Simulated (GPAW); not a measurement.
# Angle-resolved view of the (110) face of zinc-blende AlAs (10-atom slab)

Wanted: the bands by layer, the work function or ionisation potential, and valence spectra of the (110) face of zinc-blende AlAs (10-atom slab).

Program: GPAW 26.7.0. Level of theory: DFT, PBEsol, PAW datasets of GPAW, plane waves, scalar-relativistic. Results are calculated unless marked as measured.

### Step 1. Starting point

The cell holds 10 atoms: 5 As and 5 Al. Cell: a = 4.003 Å, b = 5.661 Å, c = 22.306 Å, α = 90.0°, β = 90.0°, γ = 90.0°. It derives from AlAs. How the cell was made: stoichiometric; both faces alike; atomic planes: 5. Regions: L1, 2 atoms (1 Al and 1 As); L2, 2 atoms (1 Al and 1 As); L3, 2 atoms (1 Al and 1 As); rest, 4 atoms (2 Al and 2 As). Vacuum lies along c.

Coordinates:

```cif
data_structure
_symmetry_space_group_name_H-M 'P 1'
_symmetry_Int_Tables_number 1
_cell_length_a 4.0029
_cell_length_b 5.6610
_cell_length_c 22.3059
_cell_angle_alpha 90.000
_cell_angle_beta 90.000
_cell_angle_gamma 90.000
_cell_volume 505.46
loop_
_atom_site_label
_atom_site_type_symbol
_atom_site_fract_x
_atom_site_fract_y
_atom_site_fract_z
_atom_site_occupancy
As1 As 0.50000 0.25000 0.68618 1
Al2 Al 0.00000 0.00000 0.66825 1
Al3 Al 0.50000 0.50000 0.58973 1
As4 As 0.00000 0.75000 0.58973 1
Al5 Al 0.00000 0.00000 0.50000 1
As6 As 0.50000 0.25000 0.50000 1
Al7 Al 0.50000 0.50000 0.41027 1
As8 As 0.00000 0.75000 0.41027 1
Al9 Al 0.00000 0.00000 0.33175 1
As10 As 0.50000 0.25000 0.31382 1
```

### Step 2. Relaxation

Levels and vacuum steps follow bond lengths, so the atoms are relaxed first. 2 atoms are held to stand for the bulk.

Contents of run.py:

```python
import json
import numpy as np
from ase import Atoms
from ase.parallel import paropen
from gpaw import GPAW, PW, FermiDirac, Mixer, MixerDif, setup_paths
from ase.constraints import FixAtoms
from ase.optimize import BFGS

setup_paths.insert(0, '.')
atoms = Atoms(['As', 'Al', 'Al', 'As', 'Al', 'As', 'Al', 'As', 'Al', 'As'],
              cell=[[4.002931, 0.0, 0.0], [0.0, 5.661, 0.0], [0.0, 0.0, 22.305863]],
              scaled_positions=[[0.5, 0.25, 0.686181], [0.0, 0.0, 0.668249], [0.5, 0.5, 0.589728], [0.0, 0.75, 0.589728], [0.0, 0.0, 0.5], [0.5, 0.25, 0.5], [0.5, 0.5, 0.410272], [0.0, 0.75, 0.410272], [0.0, 0.0, 0.331751], [0.5, 0.25, 0.313819]],
              pbc=(True, True, True))
params = dict(mode=PW(420),
              xc='PBEsol',
              kpts={'size': (6, 4, 1), 'gamma': True},
              occupations=FermiDirac(0.02),
              nbands=-10,
              maxiter=200,
              txt='gs.txt',
              mixer=Mixer(0.05, 8, 80))
atoms.set_constraint(FixAtoms([4, 5]))
atoms.calc = calc = GPAW(**params)
opt = BFGS(atoms, trajectory='relax.traj', logfile='relax.log')
done = opt.run(fmax=0.03, steps=45)
atoms.get_potential_energy()
ef = calc.get_fermi_level()
nk, ns = len(calc.get_ibz_k_points()), calc.get_number_of_spins()
out = dict(free=atoms.get_potential_energy(force_consistent=True), ef=ef, nel=calc.get_number_of_electrons(), cell=atoms.cell[:], frac=atoms.get_scaled_positions(wrap=False),
           eig=[[calc.get_eigenvalues(k, s) for k in range(nk)] for s in range(ns)], forces=atoms.get_forces(apply_constraint=False), done=bool(done))
out['v'] = calc.get_electrostatic_potential().mean(axis=(0, 1))
with paropen('out.json', 'w') as f:
    json.dump(out, f, default=lambda a: a.tolist())
```

On the command line:

```sh
> gpaw-setup -f PBEsol As > setup.log
> gpaw-setup -f PBEsol Al > setup.log
> OMP_NUM_THREADS=1 mpirun -n 4 gpaw python run.py > run.log
```

Numbers of over 12 decimals in the logs are rounded to 6 here.

The log of the run:

```text
__  _  _
 | _ |_)|_||  |
 |__||  | ||/\| - 26.7.0

units:  Angstrom and eV
cores:  4
OpenMP: True

Versions:

Paths:

Git-hashes:

OMP_NUM_THREADS: 1

Environment variables:
  GPAW_CPUPY:          False
  GPAW_DEBUG:          False
  GPAW_MPI_BACKEND:    cgpaw
  GPAW_MPI_OPTIONS:    None
  GPAW_NO_C_EXTENSION: False
  GPAW_NO_GPU_MPI:     False
  GPAW_TRACE:          False
  GPAW_USE_GPUS:       False

Input parameters:
  mode=PW(ecut=420.0),
  kpts=MonkhorstPack(size=(6, 4, 1), gamma=True),
  maxiter=200,
  mixer=Pulay(name='pulay', nmaxold=8, beta=0.05, weight=80, sigma=0.015, g_ss=None),
  nbands=-10,
  occupations=Occupations(name='fermi-dirac', width=0.02, fixmagmom=False),
  xc=XC(name='PBEsol')

Diagonalizing LCAO Hamiltonian
Converting LCAO to pw mode
    .---------.
   /|         |
  / |         |
 *  |         |
 |  |         |
 |  |         |
 |  |         |
 |  |         |
 |  |         |
 |  |         |
 |  |         |
 |  |  As     |
 AlAs         |
 |  |  Al     |
 |  |         |
 |  |         |
 |  |  As     |
 AlAs  Al     |
 |  |         |
 |  |         |
 |  |         |
 Al |  As     |
 |  |         |
 |  |         |
 |  |         |
 |  |         |
[...]
|  .---------.
 | /         /
 |/         /
 *---------*

Atoms  # Å, Bohr magnetons
|   | symbol |        x |        y |         z |    initial magnetic moments |
|---|--------|----------|----------|-----------|-----------------------------|
| 0 |     As | 2.001466 | 1.415250 | 15.305859 | ( 0.0000,  0.0000,  0.0000) |
| 1 |     Al | 0.000000 | 0.000000 | 14.905871 | ( 0.0000,  0.0000,  0.0000) |
| 2 |     Al | 2.001466 | 2.830500 | 13.154392 | ( 0.0000,  0.0000,  0.0000) |
| 3 |     As | 0.000000 | 4.245750 | 13.154392 | ( 0.0000,  0.0000,  0.0000) |
| 4 |     Al | 0.000000 | 0.000000 | 11.152931 | ( 0.0000,  0.0000,  0.0000) |
| 5 |     As | 2.001466 | 1.415250 | 11.152931 | ( 0.0000,  0.0000,  0.0000) |
| 6 |     Al | 2.001466 | 2.830500 |  9.151471 | ( 0.0000,  0.0000,  0.0000) |
| 7 |     As | 0.000000 | 4.245750 |  9.151471 | ( 0.0000,  0.0000,  0.0000) |
| 8 |     Al | 0.000000 | 0.000000 |  7.399992 | ( 0.0000,  0.0000,  0.0000) |
| 9 |     As | 2.001466 | 1.415250 |  7.000004 | ( 0.0000,  0.0000,  0.0000) |

Unit cell  # Å
| periodic |        x |        y |         z |   lengths |    angles |
|----------|----------|----------|-----------|-----------|-----------|
|      yes | 4.002931 | 0.000000 |  0.000000 |  4.002931 | 90.000000 |
|      yes | 0.000000 | 5.661000 |  0.000000 |  5.661000 | 90.000000 |
|      yes | 0.000000 | 0.000000 | 22.305863 | 22.305863 | 90.000000 |

Number of symmetries: 4
Symmetry operations  # r_c * U_cc + t_c -> r_c
|   | kind |            matrix            |
|---|------|------------------------------|
| 0 |  E   |  1, 0, 0,  0, 1, 0,  0, 0, 1 |
| 1 |  σ   |  1, 0, 0,  0, 1, 0,  0, 0,-1 |
| 2 |  σ   | -1, 0, 0,  0, 1, 0,  0, 0, 1 |
| 3 |  C2  | -1, 0, 0,  0, 1, 0,  0, 0,-1 |

BZ-sampling:
  Number of BZ points: 24
  Number of IBZ points: 12

  Monkhorst-Pack size: [6, 4, 1]
  Monkhorst-Pack shift: [0.083333, 0.125, 0.0]

K-points  # in reciprocal-cell coordinates
|     |                                coordinates |     weight |
|-----|--------------------------------------------|------------|
|   0 | (  0.00000000,   0.00000000,   0.00000000) | 0.04166667 |
|   1 | (  0.00000000,   0.25000000,   0.00000000) | 0.08333333 |
|   2 | (  0.00000000,   0.50000000,   0.00000000) | 0.04166667 |
|   3 | (  0.16666667,   0.00000000,   0.00000000) | 0.08333333 |
|   4 | (  0.16666667,   0.25000000,   0.00000000) | 0.16666667 |
|   5 | (  0.16666667,   0.50000000,   0.00000000) | 0.08333333 |
|   6 | (  0.33333333,   0.00000000,   0.00000000) | 0.08333333 |
|   7 | (  0.33333333,   0.25000000,   0.00000000) | 0.16666667 |
|   8 | (  0.33333333,   0.50000000,   0.00000000) | 0.08333333 |
|   9 | (  0.50000000,   0.00000000,   0.00000000) | 0.04166667 |
| ... |                                            |            |
|  11 | (  0.50000000,   0.50000000,   0.00000000) | 0.04166667 |

Plane wave coefficients: 9933
Cutoff: 420.0 eV

Spin-components: 1 (collinear spins)
Bands:           30
Projectors:      50
Spin-degeneracy: 2
Datatype:        complex128

  Storage: CPU
  Wave functions: 57_214_080 bytes (14_303_520 per core)
  Projectors: 55_306_944 bytes (13_826_736 per core)

Parallelization:
  kpt:    4
  domain: 1
  band:   1

Density:
  Valence electrons: 40.0
  Components: 1
  Grid points: [ 20  27 108]
  Charge: 0.0  # |e|

Potential:
  Grid points: [ 20  27 108]

species:
  As:
    name:    Arsenic
    Z:       33.0
    valence: 5
    core:    28
    charge:  0.0  # [|e|]
    compensation charges:
      type: gauss
      rc: 0.33  # [Å]
      lmax: 2
    cutoffs:
      filter: 1.87  # [Å]
      core: 2.96  # [Å]
    projectors
    | kind |    occ | energy [eV] | rcut [Å] |
    |------|--------|-------------|----------|
    |   4s |  2.000 |     -14.495 |    1.058 |
    |   4p |  3.000 |      -5.197 |    1.058 |
    |    s |        |      12.716 |    1.058 |
    |    p |        |      22.014 |    1.058 |
    |    d |        |       0.000 |    1.058 |

    Using partial waves for As as LCAO basis

  Al:
    name:    Aluminium
    Z:       13.0
    valence: 3
    core:    10
    charge:  0.0  # [|e|]
    compensation charges:
      type: gauss
      rc: 0.34  # [Å]
      lmax: 2
    cutoffs:
      filter: 1.91  # [Å]
      core: 2.36  # [Å]
    projectors
    | kind |    occ | energy [eV] | rcut [Å] |
    |------|--------|-------------|----------|
    |   3s |  2.000 |      -7.715 |    1.085 |
    |   3p |  1.000 |      -2.689 |    1.085 |
    |    s |        |      19.497 |    1.085 |
    |    p |        |      24.522 |    1.085 |
    |    d |        |       0.000 |    1.085 |

    Using partial waves for Al as LCAO basis

Reference energy: -340247.854030  # eV

eigensolver:
  PPCG
  Converge bands: occupied
  niter=2

density mixing:
  Pulay-Mixer
  Linear mixing parameters: 0.05
  Old densities: 8
  Fourier metric: weight=80, sigma=0.015

occupation numbers:
  Fermi-Dirac:
    width: 0.0200  # eV

poisson solver:
  ecut: 3360.0  # eV

xc functional:
  name: PBEsol with 2 nearest neighbor stencil

Initialization done in: 1.167 s

convergence criteria:
- Maximum [total energy] change in last 3 cyles: 0.0005 eV / valence electron
- Maximum integral of absolute [dens]ity change: 0.0001 electrons / valence electron
- Maximum integral of absolute [eigenst]ate change: 4e-08 eV^2 / valence electron
maximum number of iterations: 200

SCF iterations
[...]
|      yes | 0.000000 | 0.000000 | 22.305863 | 22.305863 | 90.000000 |

Initialization done in: 0.448 s

convergence criteria:
- Maximum [total energy] change in last 3 cyles: 0.0005 eV / valence electron
- Maximum integral of absolute [dens]ity change: 0.0001 electrons / valence electron
- Maximum integral of absolute [eigenst]ate change: 4e-08 eV^2 / valence electron
maximum number of iterations: 200

SCF iterations
|iter     |     time |      energy | eigst |  dens |
|---------|----------|-------------|-------|-------|
|iter:   1|     307s |  -47.908358c| -4.15 |       |
[...]
|iter:   4|     311s |  -47.907743c| -6.89 | -3.34 |
|iter:   5|     313s |  -47.907720c| -6.74 | -3.39 |
|iter:   6|     314s |  -47.907712c| -7.02 | -3.61 |
|iter:   7|     316s |  -47.907712c| -7.87c| -3.92 |
|iter:   8|     317s |  -47.907711c| -7.75c| -3.98 |
|iter:   9|     318s |  -47.907711c| -8.18c| -4.44c|

Converged in 9 steps
SCF loop duration: 12.633 s (1.404 s/step)
Energy contributions relative to reference atoms: (reference = -340247.854030)

Energy contributions:
  Kinetic:          84.366282
  Coulomb:         -76.345730
  Zero:             -0.085026
  External:          0.000000
  Xc:              -55.843238
  Entropy:          -0.000000
  Spinorbit:         0.000000
  ----------------------------
  Free energy:     -47.907711
  Extrapolated:    -47.907711

dipole moment: (-47.148483, -22.115637, 0.001766)  # |e|*Ang

Fermi level: -0.744
Eigenvalues  # (at kpt = [0.000, 0.000, 0.000])
| band index |      eig [eV] | occ [0-2] |
|------------|---------------|-----------|
[...]
|        ... |               |           |
[...]
|        ... |               |           |
[...]
Gap: 0.692 eV
Transition (v -> c):
  (s=0, k=0, n=19, [0.00, 0.00, 0.00]) -> (s=0, k=9, n=20, [0.50, 0.00, 0.00])
Direct/indirect transitions are different
Direct gap: 1.208 eV
Transition at: (s=0, k=9, n=19, [0.50, 0.00, 0.00])

Forces  # eV/Ang
|        x |        y |        z |
|----------|----------|----------|
[...]
Force computation time: 0.393  # s
    .---------.
   /|         |
  / |         |
 *  |         |
[...]
|  |  As     |
 AlAs         |
 |  |  Al     |
[...]
|  |  As     |
 AlAs         |
 |  |  Al     |
[...]
Al |  As     |
[...]
|  .---------.
 | /         /
 |/         /
 *---------*

Atoms  # Å, Bohr magnetons
|   | symbol |         x |        y |         z |    initial magnetic moments |
|---|--------|-----------|----------|-----------|-----------------------------|
[...]
| 4 |     Al |  0.000000 | 0.000000 | 11.152931 | ( 0.0000,  0.0000,  0.0000) |
| 5 |     As |  2.001466 | 1.415250 | 11.152931 | ( 0.0000,  0.0000,  0.0000) |
| 6 |     Al |  2.001466 | 2.760664 |  9.066870 | ( 0.0000,  0.0000,  0.0000) |
| 7 |     As |  0.000000 | 4.184295 |  9.168851 | ( 0.0000,  0.0000,  0.0000) |
| 8 |     Al |  0.000000 | 0.399506 |  7.647807 | ( 0.0000,  0.0000,  0.0000) |
| 9 |     As |  2.001466 | 1.555537 |  6.917209 | ( 0.0000,  0.0000,  0.0000) |

Unit cell  # Å
| periodic |        x |        y |         z |   lengths |    angles |
|----------|----------|----------|-----------|-----------|-----------|
|      yes | 4.002931 | 0.000000 |  0.000000 |  4.002931 | 90.000000 |
|      yes | 0.000000 | 5.661000 |  0.000000 |  5.661000 | 90.000000 |
|      yes | 0.000000 | 0.000000 | 22.305863 | 22.305863 | 90.000000 |

Initialization done in: 0.443 s

convergence criteria:
- Maximum [total energy] change in last 3 cyles: 0.0005 eV / valence electron
- Maximum integral of absolute [dens]ity change: 0.0001 electrons / valence electron
- Maximum integral of absolute [eigenst]ate change: 4e-08 eV^2 / valence electron
maximum number of iterations: 200

SCF iterations
|iter     |     time |      energy | eigst |  dens |
|---------|----------|-------------|-------|-------|
|iter:   1|     320s |  -47.908577c| -4.72 |       |
|iter:   2|     322s |  -47.908394c| -6.05 | -2.93 |
|iter:   3|     323s |  -47.908176c| -5.57 | -3.05 |
|iter:   4|     325s |  -47.908130c| -6.08 | -3.31 |
|iter:   5|     326s |  -47.908105c| -6.36 | -3.63 |
|iter:   6|     328s |  -47.908095c| -6.67 | -3.69 |
|iter:   7|     329s |  -47.908095c| -7.53c| -3.99 |
|iter:   8|     331s |  -47.908094c| -7.63c| -4.02c|

Converged in 8 steps
SCF loop duration: 12.251 s (1.531 s/step)
Energy contributions relative to reference atoms: (reference = -340247.854030)

Energy contributions:
  Kinetic:          84.080273
  Coulomb:         -76.107115
  Zero:             -0.084864
  External:          0.000000
  Xc:              -55.796387
  Entropy:          -0.000000
  Spinorbit:         0.000000
  ----------------------------
  Free energy:     -47.908094
  Extrapolated:    -47.908094

dipole moment: (-47.148967, -22.098025, 0.000946)  # |e|*Ang

Fermi level: -0.746
Eigenvalues  # (at kpt = [0.000, 0.000, 0.000])
| band index |      eig [eV] | occ [0-2] |
|------------|---------------|-----------|
[...]
|        ... |               |           |
[...]
|         21 |         0.880 |     0.000 |
|         22 |         1.048 |     0.000 |
|         23 |         1.656 |     0.000 |
|         24 |         1.943 |     0.000 |
|         25 |         2.251 |     0.000 |
|         26 |         3.053 |     0.000 |
|         27 |         3.121 |     0.000 |
|        ... |               |           |
|         29 |         3.439 |     0.000 |

Gap: 0.686 eV
Transition (v -> c):
  (s=0, k=0, n=19, [0.00, 0.00, 0.00]) -> (s=0, k=9, n=20, [0.50, 0.00, 0.00])
Direct/indirect transitions are different
Direct gap: 1.208 eV
Transition at: (s=0, k=9, n=19, [0.50, 0.00, 0.00])

Forces  # eV/Ang
|        x |        y |        z |
|----------|----------|----------|
[...]
|  0.00000 | -0.00099 |  0.03236 |  # Al   2
| -0.00000 |  0.02658 |  0.00392 |  # As   3
|  0.00000 | -0.27915 |  0.00000 |  # Al   4
|  0.00000 |  0.14764 |  0.00000 |  # As   5
|  0.00000 | -0.00099 | -0.03236 |  # Al   6
| -0.00000 |  0.02658 | -0.00392 |  # As   7
| -0.00000 |  0.00980 | -0.03722 |  # Al   8
| -0.00000 |  0.03053 | -0.01538 |  # As   9

Force computation time: 0.442  # s
    .---------.
   /|         |
  / |         |
 *  |         |
[...]
|  |  As     |
 AlAs         |
 |  |  Al     |
[...]
|  |         |
 |  |  As     |
 AlAs         |
 |  |  Al     |
 |  |         |
 |  |         |
 Al |  As     |
 |  |         |
 |  |         |
 |  |         |
 |  |         |
 |  |         |
 |  .---------.
 | /         /
 |/         /
 *---------*

Atoms  # Å, Bohr magnetons
|   | symbol |         x |        y |         z |    initial magnetic moments |
|---|--------|-----------|----------|-----------|-----------------------------|
| 0 |     As |  2.001466 | 1.556435 | 15.389816 | ( 0.0000,  0.0000,  0.0000) |
| 1 |     Al | -0.000000 | 0.401043 | 14.658467 | ( 0.0000,  0.0000,  0.0000) |
| 2 |     Al |  2.001466 | 2.760229 | 13.240585 | ( 0.0000,  0.0000,  0.0000) |
| 3 |     As | -0.000000 | 4.183960 | 13.136990 | ( 0.0000,  0.0000,  0.0000) |
| 4 |     Al |  0.000000 | 0.000000 | 11.152931 | ( 0.0000,  0.0000,  0.0000) |
| 5 |     As |  2.001466 | 1.415250 | 11.152931 | ( 0.0000,  0.0000,  0.0000) |
| 6 |     Al |  2.001466 | 2.760229 |  9.065278 | ( 0.0000,  0.0000,  0.0000) |
| 7 |     As |  0.000000 | 4.183960 |  9.168873 | ( 0.0000,  0.0000,  0.0000) |
| 8 |     Al |  0.000000 | 0.401043 |  7.647396 | ( 0.0000,  0.0000,  0.0000) |
| 9 |     As |  2.001466 | 1.556435 |  6.916047 | ( 0.0000,  0.0000,  0.0000) |

Unit cell  # Å
| periodic |        x |        y |         z |   lengths |    angles |
|----------|----------|----------|-----------|-----------|-----------|
|      yes | 4.002931 | 0.000000 |  0.000000 |  4.002931 | 90.000000 |
|      yes | 0.000000 | 5.661000 |  0.00
```

Run time: 7.1 min. Hardware: 4 MPI ranks of Arm Neoverse V2, shared host.

Relaxation path (22 of 30):

| step | energy less that of the first step (eV) | largest force (eV/Å) |
| --- | --- | --- |
| 1 | 0.0000 | 2.6749 |
| 2 | -0.2899 | 1.8325 |
| 4 | -0.7036 | 0.8995 |
| 5 | -0.8001 | 1.0085 |
| 7 | -0.9861 | 0.5163 |
| 8 | -1.0149 | 0.3723 |
| 9 | -1.0227 | 0.2822 |
| 11 | -1.0433 | 0.2542 |
| 12 | -1.0501 | 0.1543 |
| 13 | -1.0530 | 0.1321 |
| 15 | -1.0576 | 0.1235 |
| 16 | -1.0611 | 0.1798 |
| 18 | -1.0685 | 0.2019 |
| 19 | -1.0726 | 0.2003 |
| 20 | -1.0764 | 0.1180 |
| 22 | -1.0784 | 0.0385 |
| 23 | -1.0786 | 0.0383 |
| 24 | -1.0789 | 0.0517 |
| 26 | -1.0801 | 0.0608 |
| 27 | -1.0805 | 0.0552 |
| 29 | -1.0810 | 0.0307 |
| 30 | -1.0812 | 0.0232 |

The atoms that moved most (Å):

| atom | dx | dy | dz | length |
| --- | --- | --- | --- | --- |
| Al9 | 0.000 | 0.419 | 0.227 | 0.477 |
| Al2 | 0.000 | 0.419 | -0.227 | 0.477 |
| As10 | 0.000 | 0.169 | -0.095 | 0.194 |
| As1 | 0.000 | 0.169 | 0.095 | 0.194 |
| Al3 | 0.000 | -0.057 | 0.086 | 0.103 |
| Al7 | 0.000 | -0.057 | -0.086 | 0.103 |
| As4 | 0.000 | -0.041 | -0.007 | 0.042 |
| As8 | 0.000 | -0.041 | 0.007 | 0.042 |

Final coordinates:

```xyz
10
Lattice="4.0029 0.0000 0.0000 0.0000 5.6610 0.0000 0.0000 0.0000 22.3059" Properties=species:S:1:pos:R:3
As    2.0015    1.5844   15.4012
Al    0.0000    0.4188   14.6785
Al    2.0015    2.7738   13.2404
As    0.0000    4.2045   13.1478
Al    0.0000    0.0000   11.1529
As    2.0015    1.4152   11.1529
Al    2.0015    2.7738    9.0655
As    0.0000    4.2045    9.1580
Al    0.0000    0.4188    7.6274
As    2.0015    1.5844    6.9047
```

This step gave:

```
free energy                                                         : -47.91 eV
Fermi energy                                                        : -0.7230 eV
gap on the k-mesh                                                   : 0.6903 eV
ionisation potential, upper face                                    : 5.367 eV
upper vacuum level less the lowest empty level (Kohn–Sham affinity) : 4.676 eV
ionisation potential, lower face                                    : 5.367 eV
```

The relaxation ends 108 meV an atom lower, with a reported largest force of 0.023 eV/Å.

(Part 1 of 3 ends here.)

[Logs are printed without paths, hosts, clocks, repeated set-up lines and the standing remarks that a program may print on its own settings, such as how far it seeks lower states.]

[Hosts, paths, dates, database ids (printed as entryN), source tags and the programs' standing remarks are cut or masked in the printed files.]

[Maps of the electrostatic potential energy from the unnamed code leave out the sawtooth potential of an applied field or a dipole correction, so their vacuum need not be flat; work functions include it.]
